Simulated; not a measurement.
Records of electronic-structure calculations.

```
! title: Lattice dynamics of SiHg2 (model cell, started as cuprite)
! method: DFT LDA, scalar-relativistic, plane waves, PAW
! program: unnamed code
! settings of one run: cutoff 420 eV, 6×6×6 k-mesh, 1×1×1 q-mesh, fixed occupations
! cost: 4 runs, 3.5 min in all on 8 threads of Arm Neoverse V2, shared host (the runs of this entry)
! notes: The structure was built from a prototype and need not be the compound’s stable phase. In doubt: the program warns that the response may not be converged on this k-mesh (in some of the runs), which bears on the force constants and all frequencies. The program’s warnings: field response mesh resolution, phonon interpolation lacks quadrupole term and vibrations at or below zero. The q mesh is too sparse to interpolate, so only the solved wavevectors are given. The program warns that the interpolation holds no quadrupole term, so branches close to Γ can be off in this crystal. Spin-orbit coupling is left out, which can matter for the heavy elements here. [rest of the remark cut]
! space group after relaxation (within 0.01 Å): Pn-3m
! volume per atom: 29.2 Å³
! gap on the k-mesh: 0.346 eV
! highest optical mode at the zone centre (no LO-TO term): 368 cm⁻¹
! top of the zone-centre spectrum with the field: 370 cm⁻¹
! lowest optical zone-centre mode: -6.5 cm⁻¹
! lowest mode on the q mesh (acoustic modes at Γ apart): -6.5 cm⁻¹
! imaginary modes on the 1×1×1 q mesh: one or more, weakly
CELL_PARAMETERS angstrom
5.59580 0.00000 0.00000
0.00000 5.59580 0.00000
0.00000 0.00000 5.59580
ATOMIC_POSITIONS crystal
Si 0.00000 0.00000 0.00000
Si 0.50000 0.50000 0.50000
Hg 0.25000 0.25000 0.25000
Hg 0.75000 0.75000 0.25000
Hg 0.75000 0.25000 0.75000
Hg 0.25000 0.75000 0.75000
```

[Logs are printed without paths, hosts, clocks, repeated set-up lines and the standing remarks that a program may print on its own settings, such as how far it seeks lower states.]

[Hosts, paths, dates, database ids (printed as entryN), source tags and the programs' standing remarks are cut or masked in the printed files.]
